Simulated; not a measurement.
# Simulated STM of Nb(110)-(2x1) missing row, part 2 of 3

Aim: Tersoff-Hamann images and vacuum spectra of Nb(110)-(2x1) missing row.

Plane-wave DFT, PBE, built-in PAW (the session's first sound run).

So far, work function, upper face (eV): step 2 (relaxation) 3.69.

**3. Images and spectra**

This step: plane-wave DFT, PBE, built-in PAW; Tersoff-Hamann images.

In the Tersoff-Hamann model the current follows the density of the states between the Fermi level and the bias, at the tip's place. That density is a faint tail, so the mesh is dense, empty bands are added and converged tightly, and narrow windows give the spectrum.

Input file input.yaml:

```yaml
crystal:
  lattice:
    - [5.715767665, 0.0, 0.0]
    - [0.9526279442, 2.6944387171, 0.0]
    - [0.0, 0.0, 24.0003571337]
  atoms:
    - { symbol: Nb, position: [0.0, 0.0, 0.3541613965] }
    - { symbol: Nb, position: [0.5, 0.0, 0.3541613965] }
    - { symbol: Nb, position: [0.25, 0.5, 0.4513871322] }
    - { symbol: Nb, position: [0.75, 0.5, 0.4513871322] }
    - { symbol: Nb, position: [0.0014295185, 0.0183047599, 0.5496054537] }
    - { symbol: Nb, position: [0.4985704815, -0.0183047599, 0.5496054537] }
    - { symbol: Nb, position: [0.25, 0.5, 0.6341165783] }
kpoints:
  mp_grid: { grid: [12, 22, 1] }
hamiltonian:
  xc: pbe
scf:
  occupations: { method: fermi_dirac, width: 0.05 }
  convergence: { dr2_threshold: 1.0e-09 }
  n_extra_bands: 17
efield:
  axis: 3
  dipole_correction: true
  ramp_position: 0.97
  ramp_width: 0.06
output:
  band_densities:
    - { e_range: [-0.05, 0] }
    - { e_range: [-0.4, 0] }
    - { e_range: [-1.2, 0] }
    - { e_range: [0, 0.05] }
    - { e_range: [0, 0.4] }
    - { e_range: [0, 1.2] }
    - { e_range: [-2.0, -1.8] }
    - { e_range: [-1.8, -1.6] }
    - { e_range: [-1.6, -1.4] }
    - { e_range: [-1.4, -1.2] }
    - { e_range: [-1.2, -1.0] }
    - { e_range: [-1.0, -0.8] }
    - { e_range: [-0.8, -0.6] }
    - { e_range: [-0.6, -0.4] }
    - { e_range: [-0.4, -0.2] }
    - { e_range: [-0.2, 0.0] }
    - { e_range: [0.0, 0.2] }
    - { e_range: [0.2, 0.4] }
    - { e_range: [0.4, 0.6] }
    - { e_range: [0.6, 0.8] }
    - { e_range: [0.8, 1.0] }
    - { e_range: [1.0, 1.2] }
    - { e_range: [1.2, 1.4] }
    - { e_range: [1.4, 1.6] }
    - { e_range: [1.6, 1.8] }
    - { e_range: [1.8, 2.0] }
  band_residual_tolerance: 0.0001
  dos: { projected: true, e_range: [-5, 4] }
  write_potential: true
  write_density: true
  volumetric_format: npy
```

On the command line:

```
dft run input.yaml --threads 2 --pin off --max-ram 3072MiB --backend cpu --events-out ev --progress --plain --runs-dir out
```

Numbers of over 12 decimals in the logs are rounded to 6 here.

Output:

```text
[...]
Crystal: 7 atoms, lattice volume = 369.624 Å³
Basis set: ecut = 420 eV, 7213 PW (Γ)
Bands: 63, of which v1, the nominal top of the filled ones, is band 46 counted from 1 (45 counted from 0)
Symmetry: 2 space group operations
[...]
k-points: 134 of 264
[...]
SCF iter   1: F=—  HF=-31860.989884 eV  |F-HF|=—  |Δ(HF+E_count)|=         —  Δρ=5.92e-3  dr2=2.46e0  ethr=1.77e-3  p=0.095 e·Å  D=4.67e-2 V/Å  ΔV_dip=-1.12 eV  dr2_dipole=7.73e-1  V_vac-E_F(+/−)=3.73/4.85 eV  ⟨swp⟩=8.1  Hψ=37574  notcnv=0  defer=215
[...]
SCF iter  11: F=-31860.935316 eV  HF=-31860.935316 eV  |F-HF|=7.28e-12  |Δ(HF+E_count)|=  6.00e-10  Δρ=1.21e-7  dr2=1.26e-10  ethr=1.10e-12  p=0.072 e·Å  D=3.54e-2 V/Å  ΔV_dip=-0.85 eV  dr2_dipole=7.01e-12  V_vac-E_F(+/−)=3.71/4.56 eV  ⟨swp⟩=2.4  Hψ=16055  notcnv=0
SCF 1 converged in 11 iterations: F = -31860.935316 eV  dr2 = 1.26e-10
[...]
NSCF: frozen V_eff on 1 k-points
efield: sawtooth ramp at fractional position 0.9700 (kept from the solve that this one continues, or follows in the run), width 0.0600; the density the first Hamiltonian is built on has a dipole p = 0.072 e·Å; the dipole correction subtracts the counter field D = 3.54e-2 V/Å, which shifts the + side's vacuum level by -0.85 eV against the − side's; the planar-averaged density in the ramp window peaks in size at 1.1e-6 e/Å³
[...]
SCF converged after 11 iterations
Free energy (F): -31860.935316 eV
[...]
Internal energy: -31860.852628 eV  (E = F + TS)
E sigma→0 (E₀):  -31860.893972 eV
Entropy (-TS):   -0.082688 eV (-11.813 meV/atom)
Fermi energy:    3.515944 eV
Dipole field:    D = 0.035448 V/Å  (p = 0.072410 e·Å, saw-weighted, corrected)
Work function:   Φ+ = 3.7053 eV   Φ− = 4.5560 eV
[...]
--- Band table (eV; the first three rows and the last of 134) ---
  k-point 0: bands = [... 42 lower, 3.1139, 3.3393, 3.4568, 3.7529, 3.8801, 4.4705, 4.5881, 4.9714, ... 13 higher]
  k-point 1: bands = [... 42 lower, 3.0962, 3.3390, 3.4721, 3.6905, 3.8387, 4.3621, 4.5694, 4.8492, ... 13 higher]
  k-point 2: bands = [... 42 lower, 3.0366, 3.2975, 3.4232, 3.5969, 3.7880, 4.1016, 4.3775, 4.6656, ... 13 higher]
  k-point 133: bands = [... 42 lower, 3.1356, 3.3575, 3.7160, 3.7515, 3.8140, 3.9312, 4.5081, 4.8897, ... 13 higher]
--- Band densities, each state counted as filled ---
  window                                       electrons  max residual (eV)  cut levels
  e_range: [-0.05, 0]                           0.537879             3.3e-6           0
  e_range: [-0.4, 0]                            4.386364             4.2e-6           0
  e_range: [-1.2, 0]                           12.946970             4.2e-6           0
  e_range: [0, 0.05]                            0.530303             1.3e-5           0
  e_range: [0, 0.4]                             3.378788             4.9e-5           0
  e_range: [0, 1.2]                             8.484848             4.9e-5           0
  e_range: [-2, -1.8]                           1.613636             2.8e-6           0
  e_range: [-1.8, -1.6]                         2.113636             3.2e-6           0
  e_range: [-1.6, -1.4]                         3.090909             3.5e-6           0
  e_range: [-1.4, -1.2]                         2.371212             3.3e-6           0
  e_range: [-1.2, -1]                           1.848485             3.4e-6           0
  e_range: [-1, -0.8]                           1.742424             3.3e-6           0
  e_range: [-0.8, -0.6]                         2.189394             3.8e-6           0
  e_range: [-0.6, -0.4]                         2.780303             3.6e-6           0
  e_range: [-0.4, -0.2]                         2.250000             3.9e-6           0
  e_range: [-0.2, 0]                            2.136364             4.2e-6           0
  e_range: [0, 0.2]                             1.871212             4.9e-5           0
  e_range: [0.2, 0.4]                           1.507576             4.9e-5           0
  e_range: [0.4, 0.6]                           1.257576             4.7e-5           0
  e_range: [0.6, 0.8]                           1.166667             4.2e-5           0
  e_range: [0.8, 1]                             1.378788             4.5e-5           0
  e_range: [1, 1.2]                             1.303030             4.8e-5           0
  e_range: [1.2, 1.4]                           1.780303             4.4e-5           0
  e_range: [1.4, 1.6]                           1.386364             4.2e-5           0
  e_range: [1.6, 1.8]                           1.522727             4.6e-5           0
  e_range: [1.8, 2]                             1.507576             4.5e-5           0
```

It took 93 s on 2 threads of Intel Xeon 6975P-C (Granite Rapids), shared host; peak memory 3 GiB; 3.1 min of CPU time.

This step gave:

```yaml
energy_at_zero_smearing: -31860.8940 eV
work_function_upper_face: 3.705 eV
work_function_lower_face: 4.556 eV
dipole_along_the_normal: 0.07241 e·Å
decay_constant_at_minus_0p05_v: 0.9896 Å⁻¹
decay_constant_at_minus_0p4_v: 0.9859 Å⁻¹
decay_constant_at_minus_1p2_v: 1.030 Å⁻¹
decay_constant_at_plus_0p05_v: 1.027 Å⁻¹
decay_constant_at_plus_0p4_v: 0.9820 Å⁻¹
decay_constant_at_plus_1p2_v: 0.9160 Å⁻¹
step_between_the_vacuum_levels: -0.8508 eV
```

Tip height over the top atom over a1 and a2. Constant current at the density 5.005e-06 e/Å^3, sample bias +0.05 V.

Ten even steps from '0' (3.32 Å) to '9' (4.26 Å):
```
78899999887542000245
78899999887542000245
78899999887542000245
78899999886542000245
78899999887542000245
78999999887542000245
78999999887542000245
78999999887542000245
78999999887542000245
78999999987542000245
78899999987542000245
78899999987542000245
78899999987542000245
78899999987542000245
78899999887542000245
68899999887542000245
78899999887542000245
78899999887542000245
78899999887542000245
78899999887542000245
```
Columns: a1 from 0 to 0.95; rows upwards: a2 from 0 to 0.95.

Tip height over the top atom over a1 and a2. Constant current at the density 2.663e-04 e/Å^3, sample bias +1.2 V.

Values in Å, 12 rows by 16 columns, each cell a mean:
```
4.00 4.11 4.18 4.23 4.24 4.22 4.17 4.10 3.97 3.83 3.68 3.54 3.48 3.56 3.70 3.85
4.00 4.10 4.18 4.22 4.24 4.22 4.17 4.10 3.97 3.83 3.68 3.55 3.49 3.56 3.69 3.84
4.00 4.10 4.17 4.22 4.24 4.22 4.17 4.09 3.97 3.83 3.68 3.55 3.49 3.56 3.69 3.84
3.99 4.10 4.17 4.21 4.23 4.21 4.17 4.09 3.97 3.83 3.68 3.55 3.49 3.56 3.69 3.84
3.99 4.10 4.17 4.21 4.23 4.21 4.16 4.09 3.96 3.83 3.68 3.55 3.49 3.56 3.70 3.84
4.00 4.10 4.17 4.21 4.23 4.21 4.16 4.08 3.96 3.82 3.68 3.55 3.50 3.57 3.70 3.85
4.00 4.10 4.17 4.21 4.23 4.21 4.16 4.08 3.95 3.82 3.67 3.54 3.50 3.57 3.70 3.85
4.00 4.10 4.17 4.22 4.23 4.21 4.16 4.08 3.95 3.82 3.67 3.54 3.49 3.57 3.71 3.85
4.01 4.11 4.18 4.22 4.23 4.21 4.16 4.08 3.95 3.82 3.67 3.54 3.49 3.57 3.71 3.86
4.01 4.11 4.18 4.22 4.24 4.22 4.17 4.09 3.96 3.82 3.67 3.54 3.49 3.57 3.71 3.86
4.01 4.11 4.18 4.23 4.24 4.22 4.17 4.09 3.96 3.82 3.67 3.54 3.49 3.56 3.70 3.86
4.01 4.11 4.18 4.23 4.24 4.22 4.17 4.09 3.96 3.83 3.67 3.54 3.48 3.56 3.70 3.85
```
Columns: a1 from 0 to 0.95; rows upwards: a2 from 0 to 0.95.

Tip height over the top atom over a1 and a2. Constant current at the density 5.760e-05 e/Å^3, sample bias -0.4 V.

Values in Å, 12 rows by 16 columns, each cell a mean:
```
4.00 4.09 4.15 4.19 4.20 4.18 4.14 4.08 3.97 3.85 3.73 3.62 3.58 3.64 3.75 3.88
4.01 4.09 4.15 4.19 4.20 4.19 4.14 4.08 3.97 3.85 3.72 3.62 3.58 3.64 3.75 3.88
4.01 4.09 4.16 4.19 4.21 4.19 4.14 4.08 3.96 3.85 3.72 3.62 3.58 3.64 3.75 3.88
4.01 4.10 4.16 4.20 4.21 4.19 4.15 4.08 3.97 3.85 3.72 3.61 3.57 3.64 3.75 3.88
4.01 4.10 4.16 4.20 4.21 4.19 4.15 4.08 3.97 3.85 3.72 3.61 3.57 3.63 3.75 3.88
4.01 4.09 4.16 4.20 4.21 4.19 4.15 4.08 3.97 3.85 3.72 3.61 3.57 3.63 3.75 3.87
4.00 4.09 4.16 4.20 4.21 4.19 4.15 4.08 3.97 3.85 3.73 3.62 3.57 3.63 3.74 3.87
4.00 4.09 4.15 4.19 4.21 4.19 4.15 4.08 3.97 3.86 3.73 3.62 3.57 3.63 3.74 3.87
4.00 4.09 4.15 4.19 4.21 4.19 4.15 4.08 3.97 3.86 3.73 3.62 3.57 3.63 3.74 3.87
4.00 4.09 4.15 4.19 4.21 4.19 4.15 4.08 3.97 3.86 3.73 3.62 3.58 3.63 3.74 3.87
4.00 4.09 4.15 4.19 4.20 4.19 4.15 4.08 3.97 3.86 3.73 3.63 3.58 3.64 3.75 3.87
4.00 4.09 4.15 4.19 4.20 4.19 4.14 4.08 3.97 3.85 3.73 3.62 3.58 3.64 3.75 3.87
```
Columns: a1 from 0 to 0.95; rows upwards: a2 from 0 to 0.95.

Tip height over the top atom over a1 and a2. Constant current at the density 1.064e-04 e/Å^3, sample bias -1.2 V.

Ten even steps from '0' (3.65 Å) to '9' (4.19 Å):
```
67899999876431000134
67899999876431000134
67899999876431000134
67899999876431000134
67899999876431000134
67899999876431000134
67899999876431000134
67899999876431000134
67899999876431000134
67899999876431000134
67899999876431000134
67899999876431000134
67899999876431000134
67899999876431000134
67899999876431000134
67899999876431000134
67899999876431000134
67899999876431000134
67899999876431000134
67899999876431000134
```
Columns: a1 from 0 to 0.95; rows upwards: a2 from 0 to 0.95.

Density over a1 and a2. Constant height 4 Å over the top atom, sample bias +1.2 V.

Values in units of 1e-4 e/Å³, 12 rows by 16 columns, each cell a mean:
```
2.7 3.3 3.8 4.2 4.3 4.1 3.7 3.2 2.5 2.0 1.6 1.3 1.2 1.4 1.6 2.1
2.7 3.2 3.8 4.1 4.3 4.1 3.7 3.2 2.5 2.0 1.6 1.3 1.2 1.4 1.6 2.0
2.7 3.2 3.7 4.1 4.2 4.1 3.7 3.2 2.5 2.0 1.6 1.3 1.3 1.4 1.6 2.0
2.6 3.2 3.7 4.1 4.2 4.0 3.7 3.2 2.5 2.0 1.6 1.3 1.3 1.4 1.6 2.0
2.6 3.2 3.7 4.0 4.2 4.0 3.6 3.1 2.5 2.0 1.6 1.3 1.3 1.4 1.6 2.0
2.7 3.2 3.7 4.0 4.1 4.0 3.6 3.1 2.5 2.0 1.6 1.3 1.3 1.4 1.6 2.1
2.7 3.2 3.7 4.0 4.1 4.0 3.6 3.1 2.5 2.0 1.6 1.3 1.3 1.4 1.7 2.1
2.7 3.2 3.7 4.1 4.2 4.0 3.6 3.1 2.5 2.0 1.6 1.3 1.3 1.4 1.7 2.1
2.7 3.3 3.8 4.1 4.2 4.0 3.6 3.1 2.5 2.0 1.6 1.3 1.3 1.4 1.7 2.1
2.7 3.3 3.8 4.1 4.2 4.1 3.7 3.1 2.5 2.0 1.6 1.3 1.3 1.4 1.7 2.1
2.7 3.3 3.8 4.2 4.3 4.1 3.7 3.2 2.5 2.0 1.6 1.3 1.2 1.4 1.7 2.1
2.7 3.3 3.8 4.2 4.3 4.1 3.7 3.2 2.5 2.0 1.6 1.3 1.2 1.4 1.6 2.1
```
Columns: a1 from 0 to 0.95; rows upwards: a2 from 0 to 0.95.

The local density of states 4 A over the top atom by energy, zero at the Fermi level; values in e/(Å³ eV):

```csv
energy (eV),mean over the cell,over Nb (atom 7)
-1.90,7.4e-6,8.0e-6
-1.70,1.2e-5,1.6e-5
-1.50,2.9e-5,4.6e-5
-1.30,2.2e-5,3.4e-5
-1.10,2.4e-5,3.4e-5
-0.90,3.6e-5,5.4e-5
-0.70,6.8e-5,9.3e-5
-0.50,1.2e-4,1.7e-4
-0.30,8.5e-5,1.2e-4
-0.10,2.0e-4,3.3e-4
-0.03,2.4e-4,4.1e-4
0.03,1.0e-4,1.8e-4
0.10,1.6e-4,2.7e-4
0.30,1.2e-4,1.8e-4
0.50,1.3e-4,2.0e-4
0.70,2.0e-4,2.9e-4
0.90,3.4e-4,5.2e-4
1.10,3.9e-4,6.2e-4
1.30,0.00105,0.00156
1.50,7.0e-4,0.00102
1.70,6.3e-4,8.5e-4
1.90,8.3e-4,0.00113
```

States from -1.2 to 0 eV. Planar mean of the window's density against height over the top atom:

```csv
height over the top atom (Å),planar mean of the window's density (e/Å³)
1.50,0.0141
1.75,0.00906
2.00,0.00571
2.25,0.00355
2.50,0.00219
2.75,0.00133
3.00,8.1e-4
3.25,4.9e-4
3.50,3.0e-4
3.75,1.8e-4
4.00,1.1e-4
4.25,6.3e-5
4.50,3.8e-5
4.75,2.2e-5
5.00,1.3e-5
5.25,7.8e-6
5.50,4.6e-6
5.75,2.7e-6
6.00,1.6e-6
6.25,9.3e-7
6.50,5.5e-7
6.75,3.2e-7
7.00,1.9e-7
```

Projected DOS per atom over height of the atomic layer and energy from the Fermi level. Layers: Nb2 Nb2 Nb2 Nb from below.

Values in states/eV, 22 rows by 4 columns, each cell a mean:
```
1.86 1.67 1.36 1.21
1.41 1.35 1.32 1.43
1.27 0.91 1.21 1.59
1.16 0.81 0.95 1.16
1.27 0.72 0.85 1.33
1.10 0.70 0.83 1.82
0.89 0.59 0.58 1.58
1.16 0.69 0.61 1.67
1.44 1.12 1.10 2.21
2.24 1.20 1.48 2.25
1.74 1.13 1.38 2.04
1.45 1.12 1.38 1.37
1.97 2.30 2.08 1.60
0.99 0.92 1.47 1.69
0.83 0.83 0.81 0.86
1.36 1.63 1.30 0.97
0.96 1.52 1.20 0.82
0.64 1.14 1.00 0.48
0.25 0.29 0.28 0.14
0.16 0.17 0.19 0.09
0.06 0.13 0.09 0.02
0.05 0.12 0.07 0.02
```
Columns: height of the atomic layer (Å) from 8.5 to 15.2 (not evenly spaced); rows upwards: energy from the Fermi level (eV) from -4.97 to 3.15.

Band density in the ca plane at fractional y = 0.000, with atoms of Nb within 0.2 Å of it.

Values in units of 1e-3 Å⁻³, 8 rows by 16 columns, each cell a mean:
```
0.0 0.0 0.4 4.0 8.7 4.0 1.6 2.1 5.1 6.7 2.8 1.2 0.6 0.2 0.0 0.0
0.0 0.0 0.4 2.7 3.9 1.7 2.8 2.7 2.1 4.2 1.4 0.5 0.2 0.1 0.0 0.0
0.0 0.0 0.4 2.8 4.9 2.1 2.5 2.5 2.2 4.8 1.6 0.6 0.3 0.1 0.0 0.0
0.0 0.1 0.4 4.8 9.5 4.4 1.5 2.1 7.1 7.4 3.5 1.5 0.8 0.2 0.0 0.0
0.0 0.1 0.5 4.3 9.4 3.9 1.6 2.2 5.9 7.5 3.9 2.5 1.5 0.5 0.1 0.0
0.0 0.1 0.6 2.4 3.1 1.7 3.3 2.7 2.2 3.3 2.1 4.1 1.4 0.5 0.1 0.0
0.0 0.1 0.6 2.6 4.7 2.1 2.7 2.5 2.9 4.4 2.4 3.6 1.5 0.5 0.1 0.0
0.0 0.1 0.5 5.1 9.9 4.3 1.4 2.2 7.4 8.0 4.3 2.2 1.4 0.4 0.1 0.0
```
Columns run along c (16.0 Å, from fractional 0.18 to 0.84 of the cell), rows up along a (5.7 Å). Atoms in or near the plane, at fractional coordinates: Nb at (0.35, 0.00), Nb at (0.35, 0.50), Nb at (0.55, 0.00), Nb at (0.55, 0.50).

Band density in the ca plane at fractional y = 0.000, with atoms of Nb within 0.2 Å of it.

Ten steps, logarithmic in the rise over the least value, from '0' (0.00 Å⁻³) to '9' (0.12 Å⁻³), each cell a mean:
```
00001234579999876555667889876554433211000000
00001234568998766666666788765443322110000000
00001234567887666677666777765432211100000000
00001234567776655677666777765432211100000000
00001234567887666677666778765432211100000000
00001234568998766666666788765443322110000000
00001234579999876555667889876554433211000000
00001234579999876555567899987655543321000000
00001234578999866555566799876666554321100000
00001234567898665666555688765666654432100000
00001234567776555676655566654567655432100000
00001234567776555676655566654567655432100000
00001234567898665666555688765666654432100000
00001234578999866555566799876666554321100000
00001234579999876555567899987655543321000000
```
Columns run along c (16.0 Å, from fractional 0.18 to 0.84 of the cell), rows up along a (5.7 Å). Atoms in or near the plane, at fractional coordinates: Nb at (0.35, 0.00), Nb at (0.35, 0.50), Nb at (0.55, 0.00), Nb at (0.55, 0.50).

Band density in the ca plane at fractional y = 0.000, with atoms of Nb within 0.2 Å of it.

Ten steps, logarithmic in the rise over the least value, from '0' (0.00 Å⁻³) to '9' (0.32 Å⁻³), each cell a mean:
```
00001234579999876655667899976554433211000000
00001234568998766666666789865443322110000000
00001234567887666667766778765433221100000000
00001234567776555677777777765432211100000000
00001234567887666667766778765433221100000000
00001234568998776666667789865543322110000000
00001234579999876655667899976654433211000000
00001234689999987655667999987665544321000000
00001234578999876655667899887766654321000000
00001234567898766666666788766666655421100000
00001234567777655666666677655667665432100000
00001234567777655666666677655667665432100000
00001234567898766666666788766666655421100000
00001234578999876655667899887766654321000000
00001234689999987655667999997665544321000000
```
Columns run along c (16.0 Å, from fractional 0.18 to 0.84 of the cell), rows up along a (5.7 Å). Atoms in or near the plane, at fractional coordinates: Nb at (0.35, 0.00), Nb at (0.35, 0.50), Nb at (0.55, 0.00), Nb at (0.55, 0.50).

By hand: a state at energy E under a flat barrier decays with κ = 0.512 √(barrier in eV) Å⁻¹. For the window at +0.05 V the mean barrier is 3.71 − (+0.03) = 3.68 eV, so κ = 0.98 Å⁻¹ for states at the zone centre; the fit gives 1.03 Å⁻¹. It is larger, as for states with momentum along the surface, which decay faster.

Over the biases and setpoints the corrugation runs from 0.54 to 1.2 Å.

(Part 2 of 3 ends here.)

[Logs are printed without paths, hosts, clocks, repeated set-up lines and the standing remarks that a program may print on its own settings, such as how far it seeks lower states.]

[Hosts, paths, dates, database ids (printed as entryN), source tags and the programs' standing remarks are cut or masked in the printed files.]
